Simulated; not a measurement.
# What other settings do to the phonons of Y2CO2 monolayer

Aim: a phonon run on Y2CO2 monolayer at the usual settings, then tests of other inputs against it.

Calculated with an electronic-structure code; DFT PBEsol, scalar-relativistic, plane waves, PAW.

## Step 1: The structure

The cell holds 5 atoms: 1 C, 2 Y and 2 O. Cell: a = 3.492 Å, b = 3.492 Å, c = 33.705 Å, α = 90.0°, β = 90.0°, γ = 120.0°. Vacuum lies along c.

## Step 2: Zone-centre response

The cell comes from relaxations at this level that are not shown. The zone centre comes first: it holds the modes that light can see, as far as symmetry allows. No field response is asked, since the mesh shows no gap.

Contents of input.yaml:

```yaml
crystal:
  lattice:
    - [3.4918345012, 0.0, 0.0]
    - [-1.7459172506, 3.0240173839, 0.0]
    - [0.0, 0.0, 33.7051500373]
  atoms:
    - { symbol: C, position: [0.0, 0.0, 0.2966905648] }
    - { symbol: "Y", position: [0.3333333333, 0.6666666667, 0.348549838] }
    - { symbol: "Y", position: [0.6666666667, 0.3333333333, 0.2448312916] }
    - { symbol: O, position: [0.6666666667, 0.3333333333, 0.3706638186] }
    - { symbol: O, position: [0.3333333333, 0.6666666667, 0.222717311] }
  periodic: [true, true, false]
kpoints:
  mp_grid: { grid: [12, 12, 1] }
hamiltonian:
  xc: pbesol
scf:
  occupations: { method: methfessel_paxton, width: 0.15 }
output:
  eigenvalues: true
phonons:
  method: dfpt
```

Command:

```console
> dft run input.yaml --threads 8 --pin off --max-ram 14336MiB --backend cpu --events-out ev --progress --plain --runs-dir out
```

Numbers of over 12 decimals in the logs are rounded to 6 here.

What it wrote:

```text
Warning: crystal.symmetry: narrowed to the stabiliser of the run's FFT grids — unitary ops 12 → 6. A phonons.method: dfpt run fills in the rows of the dynamical matrix that it does not solve by its symmetry operations, which is exact only for operations that map its FFT grids onto themselves: filled in by any other, the frequencies could depend on the order in which like atoms are typed, or, by more than the grids' own error, on where the crystal sits among the grids' points. Excluded: 6 operations. The run can therefore solve more perturbations, solve them on more k-points, or both, and cost more. [rest of the remark cut]
Engine: dft, aarch64-unknown-linux-gnu
Pseudopotentials: kind: paw
Pseudopotential: C, paw, valence charge 4, recommended cutoff 420 eV (normal), C.paw
Pseudopotential: Y, paw, valence charge 11, recommended cutoff 420 eV (normal), Y.paw
Pseudopotential: O, paw, valence charge 6, recommended cutoff 420 eV (normal), O.paw
Functional definition: PBEsol
  exchange = pbesol_x
  correlation = pbesol_c
Crystal: 5 atoms, lattice volume = 355.905 Å³
Basis set: ecut = 420 eV, 6923 PW (Γ), exchange–correlation on 48×48×480 points (8 copies of the dense FFT grid, shifted against one another)
Bands: 24, of which v1, the nominal top of the filled ones, is band 19 counted from 1 (18 counted from 0)
Symmetry: 12 space group operations
k-points: 43 of 144 (irreducible under 2 space group operations, time reversal used)
Non-local potential: C, projectors of the file, l = 0: 2, l = 1: 2, l = 2: 1
Non-local potential: Y, projectors of the file, l = 0: 3, l = 1: 2, l = 2: 2, l = 3: 1
Non-local potential: O, projectors of the file, l = 0: 2, l = 1: 2, l = 2: 1
PAW form: soft (Blöchl's): semilocal exchange-correlation on the pseudo side does not see the compensation charge
PAW frozen core: C, regenerated for the run's functional, and the local potential with it (the file was generated under x = pbe(κ = 0.804, μ = 0.219515), c = pbe(β = 0.066725))
PAW frozen core: Y, regenerated for the run's functional, and the local potential with it (the file was generated under x = pbe(κ = 0.804, μ = 0.219515), c = pbe(β = 0.066725))
PAW frozen core: O, regenerated for the run's functional, and the local potential with it (the file was generated under x = pbe(κ = 0.804, μ = 0.219515), c = pbe(β = 0.066725))
PAW one-centre angular grid: C, 110 points (default); XC on 64 Gauss nodes
PAW one-centre angular grid: Y, 590 points (default); XC on 64 Gauss nodes
PAW one-centre angular grid: O, 110 points (default); XC on 64 Gauss nodes
Initial density: superposition of atomic densities (neutral atoms: chi_scale 0, normalization atom), corrected by the library's trained network
Initial wavefunctions: pseudopotential atomic-orbital guess
Functional: x = pbesol(κ = 0.804, μ = 0.123457), c = pbesol(β = 0.046)
SCF iter   1: F=—  HF=-8962.074641 eV  |F-HF|=—  |Δ(HF+E_count)|=         —  Δρ=5.79e-3  dr2=1.93e-1  ethr=1.77e-3  ⟨swp⟩=10.1  Hψ=7080  notcnv=0
preconditioner: auto → LDOS  [metal: Δε(μ)=0.021 eV  Ē_g=14.740 eV  σ=0.150 eV  W_gap=0.12  n_scr=20 (ndim 8)  ℏωp=11.5 eV  f_vac=0.758  D(μ)=4.25/eV (n_scr^D=14)  β→1.0]
SCF iter   2: F=—  HF=-8962.035722 eV  |F-HF|=—  |Δ(HF+E_count)|=   3.89e-2  S|Δr|=    0.00e0  Δρ=4.82e-3  dr2=5.16e-2  ethr=5.09e-4  ⟨swp⟩=3.3  Hψ=2643  notcnv=0  defer=10
SCF iter   3: F=—  HF=-8962.033878 eV  |F-HF|=—  |Δ(HF+E_count)|=   1.84e-3  S|Δr|=    0.00e0  Δρ=1.85e-3  dr2=2.93e-2  ethr=1.36e-4  ⟨swp⟩=2.5  Hψ=1915  notcnv=0  defer=10
SCF iter   4: F=—  HF=-8962.031651 eV  |F-HF|=—  |Δ(HF+E_count)|=   2.23e-3  S|Δr|=    0.00e0  Δρ=1.21e-3  dr2=1.12e-2  ethr=7.72e-5  ⟨swp⟩=2.5  Hψ=1468  notcnv=0  defer=10
SCF iter   5: F=—  HF=-8962.029846 eV  |F-HF|=—  |Δ(HF+E_count)|=   1.81e-3  S|Δr|=    0.00e0  Δρ=3.81e-4  dr2=9.57e-4  ethr=2.95e-5  ⟨swp⟩=2.3  Hψ=1498  notcnv=0  defer=10
SCF iter   6: F=—  HF=-8962.029654 eV  |F-HF|=—  |Δ(HF+E_count)|=   1.91e-4  S|Δr|=    0.00e0  Δρ=1.20e-4  dr2=7.90e-5  ethr=2.52e-6  ⟨swp⟩=2.9  Hψ=1863  notcnv=0  defer=10
SCF iter   7: F=—  HF=-8962.029678 eV  |F-HF|=—  |Δ(HF+E_count)|=   2.38e-5  S|Δr|=    0.00e0  Δρ=3.32e-5  dr2=3.04e-6  ethr=2.08e-7  ⟨swp⟩=3.2  Hψ=1955  notcnv=0  defer=10
SCF iter   8: F=—  HF=-8962.029681 eV  |F-HF|=—  |Δ(HF+E_count)|=   2.87e-6  S|Δr|=    0.00e0  Δρ=9.19e-6  dr2=2.29e-7  ethr=8.01e-9  ⟨swp⟩=3.1  Hψ=2158  notcnv=0  defer=9
SCF iter   9: F=—  HF=-8962.029681 eV  |F-HF|=—  |Δ(HF+E_count)|=   1.89e-7  S|Δr|=    0.00e0  Δρ=1.42e-6  dr2=5.39e-9  ethr=6.03e-10  ⟨swp⟩=3.5  Hψ=2430  notcnv=0  defer=9
SCF iter  10: F=—  HF=-8962.029681 eV  |F-HF|=—  |Δ(HF+E_count)|=   4.09e-8  S|Δr|=    0.00e0  Δρ=2.52e-7  dr2=2.03e-10  ethr=1.42e-11  ⟨swp⟩=3.6  Hψ=2261  notcnv=0  defer=9
SCF iter  11: F=-8962.029681 eV  HF=-8962.029681 eV  |F-HF|=1.82e-10  |Δ(HF+E_count)|=   2.39e-9  S|Δr|=    0.00e0  Δρ=5.59e-8  dr2=8.77e-12  ethr=1.00e-12  ⟨swp⟩=13.2  Hψ=9280  notcnv=0
SCF 1 converged in 11 iterations: F = -8962.029681 eV  dr2 = 8.77e-12
  greatest PAW one-centre occupation: 0.993 electrons in one spin orbital (limit 2), on the Y atom at site 2 (counted from 0), in its partial waves of l = 0
DFPT response loops at Γ: preconditioner auto → none (partly filled bands, converged f_vac=0.757); β = 0.50; Broyden in place of MSR1
SCF converged after 11 iterations
Stability not checked: this state was not tested for a lower state beside it, because cold or Methfessel-Paxton smearing, or corrected tetrahedra, fill the levels in a way that the test cannot read (fill_not_monotonic; see scf.lower_state_search)
Free energy (F): -8962.029681 eV
Harris-Foulkes:  -8962.029681 eV  (|F-HF|=1.82e-10)
Internal energy: -8962.025158 eV  (E = F + TS)
E sigma→0 (E₀):  -8962.028551 eV
Entropy (-TS):   -0.004523 eV (-0.905 meV/atom)
Fermi energy:    -5.790384 eV
--- Per-component energies (eV) ---
  E_band       = -742.736670
  E_kinetic    = 1045.523606
  E_local      = -77955.991775  (includes V_loc(G=0)·N_el)
  E_nonlocal   = 226.769044
  E_hartree    = 38385.198736
  E_xc         = -537.657691
  E_vxc        = -643.639106  (∫ρ·V_xc dr)
  E_paw        = -5945.652471  (= ΣΔE_a)
  E_vpaw       = -185.800610  (= ΣTr[D̂ρ^β])
  E_aug_tail   = 0.004890  (compensation charges beyond the density's cutoff)
  E_ewald      = 35819.391282
  E_core_change = 0.389222  (= ΣΔE_core)
  E_smearing   = -0.004523  (= −TS)
  E_closure    = -0.000000  (closes the sum)
  Σ components = -8962.029681   (vs F -8962.029681, Δ=0.00e0)
--- Band table (eV; the first three rows and the last of 43) ---
  k-point 0: bands = [... 15 lower, -8.8272, -8.3282, -6.1056, -4.5995, -4.5995, -1.4248 (-1.4248°), -1.1058 (-1.1058°), -0.8102, ... 1 higher]
  k-point 1: bands = [... 15 lower, -8.6337, -8.2905, -5.9882, -4.9535, -4.7089, -1.4117 (-1.4117°), -1.0071 (-1.0072°), -0.7841, ... 1 higher]
  k-point 2: bands = [... 15 lower, -8.4477, -8.1798, -5.7891, -5.7123, -4.9598, -1.5383 (-1.5383°), -0.8280, -0.6554, ... 1 higher]
  k-point 42: bands = [... 15 lower, -7.9069, -7.8576, -6.7481, -6.3134, -6.0520, -1.5548, -0.8920, -0.1882, ... 1 higher]
  ° read free of the cell's end (the report's vacuum.weakly_bound_levels)
--- Phonons (Γ-DFPT): 10 representative perturbations + reference, on 43 of 144 k-points (Σ response iterations 60) ---
  ASR residual: 6.248e-5 → 0.000e0 eV/Å²; symmetrization residual: 7.185e-6 eV/Å²
  The last average, over the group as it would stand without the narrowing to the FFT grids, took up to 3.617e-6 eV/Å² of the zone centre's force constants
  ASR residual per site (eV/Å²): 6.25e-5 1.53e-5 2.20e-5 2.39e-5 2.39e-5
  Γ frequencies (cm⁻¹): 0.00 0.00 0.00 65.22 65.22 105.77 280.30 280.30 396.92 419.68 429.74 429.74 436.52 443.94 443.94
  non-analytic LO–TO correction: not included (Born effective charges unavailable; polar crystals: no LO–TO splitting at Γ)
```

It took 66 s on 8 threads of Arm Neoverse V2, shared host; peak memory 1.8 GiB.

The column dr2 measures how far the density is from self-consistency, as an energy; F and HF (Harris–Foulkes) agree once it is small.

This step gave:

```yaml
gap_on_the_k_mesh: 0 eV
sum_rule_residual_before_enforcement: 6.25e-5 eV/Å²
point_group: -3m
area_per_atom: 2.112 Å²
highest_optical_mode_at_the_zone_centre_no_lo_to_term: 443.9 cm⁻¹
lowest_optical_zone_centre_mode: 65.22 cm⁻¹
```

Patterns of degenerate modes are one choice out of their space. The modes at Γ (shares of kinetic energy by element, %):

| mode | frequency (cm⁻¹) | symmetry | C % | Y % | O % |
| --- | --- | --- | --- | --- | --- |
| 1 | 0.0 | acoustic | 5 | 80 | 14 |
| 2 | 0.0 | acoustic | 5 | 80 | 14 |
| 3 | 0.0 | acoustic | 5 | 80 | 14 |
| 4 | 65.2 | Eg | 0 | 86 | 14 |
| 5 | 65.2 | Eg | 0 | 86 | 14 |
| 6 | 105.8 | A1g | 0 | 86 | 14 |
| 7 | 280.3 | Eu | 93 | 7 | 0 |
| 8 | 280.3 | Eu | 93 | 7 | 0 |
| 9 | 396.9 | A2u | 52 | 18 | 31 |
| 10 | 419.7 | A1g | 0 | 14 | 86 |
| 11 | 429.7 | Eg | 0 | 14 | 86 |
| 12 | 429.7 | Eg | 0 | 14 | 86 |
| 13 | 436.5 | A2u | 43 | 2 | 55 |
| 14 | 443.9 | Eu | 2 | 13 | 85 |
| 15 | 443.9 | Eu | 2 | 13 | 85 |

Displacements in mode 5 (65.2 cm⁻¹), the largest set to 1:
```
C1   0.00  0.00  0.00
Y2   0.31  1.00  0.00
Y3  -0.31 -1.00  0.00
O4   0.29  0.95  0.00
O5  -0.29 -0.95  0.00
```

Displacements in mode 7 (280.3 cm⁻¹), the largest set to 1:
```
C1   0.00  1.00  0.00
Y2   0.00 -0.07  0.00
Y3   0.00 -0.07  0.00
O4   0.00  0.02  0.00
O5   0.00  0.02  0.00
```

Before it was imposed, the acoustic sum rule was missed by 6.2e-5 eV/Å². Small misses are needed for a sound result but don't prove that mesh and cutoff are converged. The lowest optical mode is real, 65.2 cm⁻¹.

## Step 3: The dispersion

Stability and thermal properties need the whole zone. Linear response on a 6×6×1 q mesh gives force constants as far as a supercell of that size would.

Changes to input.yaml since step 2:

```diff
@@ -22 +22,10 @@
   method: dfpt
+  qmesh: [6, 6, 1]
+  temperatures: { t_max: 1000, t_step: 50 }
+  qpath:
+    path:
+      - [0.0, 0.0, 0.0]
+      - [0.5, 0.0, 0.0]
+      - [0.33333333, 0.33333333, 0.0]
+      - [0.0, 0.0, 0.0]
+    npoints: 10
```

What it wrote:

```text
[...]
Crystal: 5 atoms, lattice volume = 355.905 Å³
Basis set: ecut = 420 eV, 6923 PW (Γ), exchange–correlation on 48×48×480 points (8 copies of the dense FFT grid, shifted against one another)
Bands: 24, of which v1, the nominal top of the filled ones, is band 19 counted from 1 (18 counted from 0)
Symmetry: 12 space group operations
k-points: 19 of 144 (irreducible under 6 space group operations, time reversal used)
[...]
SCF iter   1: F=—  HF=-8962.074661 eV  |F-HF|=—  |Δ(HF+E_count)|=         —  Δρ=5.78e-3  dr2=1.94e-1  ethr=1.77e-3  ⟨swp⟩=10.2  Hψ=3180  notcnv=0
[...]
SCF iter  12: F=-8962.029681 eV  HF=-8962.029681 eV  |F-HF|=5.46e-12  |Δ(HF+E_count)|=  2.42e-10  S|Δr|=    0.00e0  Δρ=1.97e-8  dr2=1.13e-12  ethr=1.00e-12  ⟨swp⟩=14.3  Hψ=3475  notcnv=0
SCF 1 converged in 12 iterations: F = -8962.029681 eV  dr2 = 1.13e-12
[...]
phonons: the bands overlap, so this run is a metal and interpolates without the dipole-dipole term. If the crystal is really an insulator or semiconductor, its LO-TO splitting is missing
NSCF: frozen V_eff on 19 k-points
[...]
DFPT response loops at q = (0, 0, 0) (fractional): preconditioner auto → none (partly filled bands, converged f_vac=0.757); β = 0.50; Broyden in place of MSR1
[...]
SCF converged after 12 iterations
[...]
Free energy (F): -8962.029681 eV
[...]
Internal energy: -8962.025158 eV  (E = F + TS)
E sigma→0 (E₀):  -8962.028551 eV
Entropy (-TS):   -0.004523 eV (-0.905 meV/atom)
Fermi energy:    -5.790381 eV
[...]
--- Band table (eV; the first three rows and the last of 19) ---
  k-point 0: bands = [... 15 lower, -8.8272, -8.3282, -6.1056, -4.5995, -4.5995, -1.4248 (-1.4248°), -1.1058 (-1.1058°), -0.8102, ... 1 higher]
  k-point 1: bands = [... 15 lower, -8.6337, -8.2905, -5.9882, -4.9535, -4.7089, -1.4117 (-1.4116°), -1.0071 (-1.0072°), -0.7841, ... 1 higher]
  k-point 2: bands = [... 15 lower, -8.4477, -8.1798, -5.7891, -5.7123, -4.9598, -1.5383 (-1.5383°), -0.8280, -0.6554, ... 1 higher]
  k-point 18: bands = [... 15 lower, -7.9810, -7.9810, -6.5649, -6.5649, -6.5595, -1.7581, -0.8426, -0.2611, ... 1 higher]
  ° read free of the cell's end (the report's vacuum.weakly_bound_levels)
--- Phonons (Γ-DFPT): 10 representative perturbations + reference (Σ response iterations 50) ---
  ASR residual: 3.242e-5 → 0.000e0 eV/Å²; symmetrization residual: 4.619e-6 eV/Å²
[...]
ASR residual per site (eV/Å²): 1.03e-5 8.78e-6 1.02e-5 3.24e-5 3.24e-5
[...]
--- Phonons (arbitrary-q DFPT): 7 irreducible q on the 6×6×1 mesh ---
  q = [0.0000, 0.0000, 0.0000] (star 1, of the zone-centre solve; hermiticity 8.62e-7, symmetrization 3.48e-14, taken by the last average 8.68e-8): -0.00 -0.00 -0.00 65.22 65.22 105.77 280.30 280.30 396.92 419.68 429.74 429.74 436.52 443.94 443.94
  q = [0.0000, 0.1667, 0.0000] (star 6, 15 solved perturbations on 78 of 144 k-point pairs; hermiticity 5.70e-7, symmetrization 1.20e-10, taken by the last average 5.78e-8): 39.97 56.28 74.46 86.01 119.78 128.78 266.26 273.83 350.56 385.53 412.94 427.11 439.16 463.93 508.83
[...]
q = [0.1667, 0.1667, 0.0000] (star 6, 10 solved perturbations in 1110 linear systems a pass and spin channel, the states on 144 of 144 k-point pairs; hermiticity 2.63e-7, symmetrization 8.09e-11, taken by the last average 5.82e-8): 49.55 66.03 113.70 125.06 156.31 175.54 244.39 248.12 347.07 374.64 391.62 429.69 435.32 494.56 526.49
[...]
sum rule: each row above includes the acoustic sum rule's correction from the zone centre's row sums; it moved no ω² by more than (0.74 cm⁻¹)²
  mesh force constants: q→R imaginary residual 1.09e-18; ASR residual 3.242e-5 → 0.000e0 eV/Å²; symmetrization residual 1.421e-14 eV/Å²
  interpolated dispersion: 31 rows × 15 modes
  density of states and harmonic sums: on the 24×24×1 q-mesh, interpolated from the force constants of a 6×6×1 supercell (no non-analytic term)
  largest difference from the sums on the solved wave vectors: F 2.19e-2 eV, S 2.86e-5 and C_V 6.73e-6 eV/K
  zero-point energy: 0.259373 eV/cell   skipped modes (ω ≤ 0): 3   left out of the sums: 3.47e-4 of the cell's modes: C_V's classical limit lies that fraction below 3 k_B per atom; for a crystal, a wire or a layer, F and S can be off by more, and a phonons.interpolated_qmesh denser along its periods is the remedy for the sampling
```

Wall time 13 min (8 threads); peak memory 3.2 GiB.

Numbers from this step:

```
sum-rule residual before enforcement                       : 3.24e-5 eV/Å²
lowest frequency on the path                               : 0 cm⁻¹
highest frequency on the path or at a solved wavevector    : 536.9 cm⁻¹
mean frequency                                             : 279 cm⁻¹
lowest mode on the q mesh (acoustic modes at Γ apart)      : 36.96 cm⁻¹
zero-point energy per atom                                 : 51.87 meV
heat capacity at 300 K                                     : 20.91 J/(mol atoms K)
vibrational entropy at 300 K                               : 25.34 J/(mol atoms K)
edges of the widest gap between branches, on path and mesh : 280.3, 344.3 cm⁻¹
```

Frequencies (cm⁻¹) solved at each irreducible wavevector; negative means imaginary. Frequencies by wavevector, by row:

```
q in reciprocal lattice units  star  mode 1  mode 2  mode 3  mode 4  mode 13  mode 14  mode 15
                        0 0 0     1       0       0       0    65.2    436.5    443.9    443.9
                   0 0.1667 0     6      40    56.3    74.5      86    439.2    463.9    508.8
                   0 0.3333 0     6      37    77.9   101.7   119.8    429.4    505.8    529.4
                     0 -0.5 0     3    70.5     101   125.9   134.9    425.1    506.2    536.9
              0.1667 0.1667 0     6    49.5      66   113.7   125.1    435.3    494.6    526.5
              0.1667 0.3333 0    12    54.7    90.3   147.7   155.6    433.1    509.3    525.3
              0.3333 0.3333 0     2    40.1    40.1   133.9   133.9    440.3    511.2    511.2
```

Symmetry leaves 7 wavevectors to solve. The lowest mode among them, the acoustic zeros apart, lies at q = (0, 0.333, 0) and is real, 37.0 cm⁻¹.

(Part 1 of 2 ends here.)

[Logs are printed without paths, hosts, clocks, repeated set-up lines and the standing remarks that a program may print on its own settings, such as how far it seeks lower states.]

[Hosts, paths, dates, database ids (printed as entryN), source tags and the programs' standing remarks are cut or masked in the printed files.]
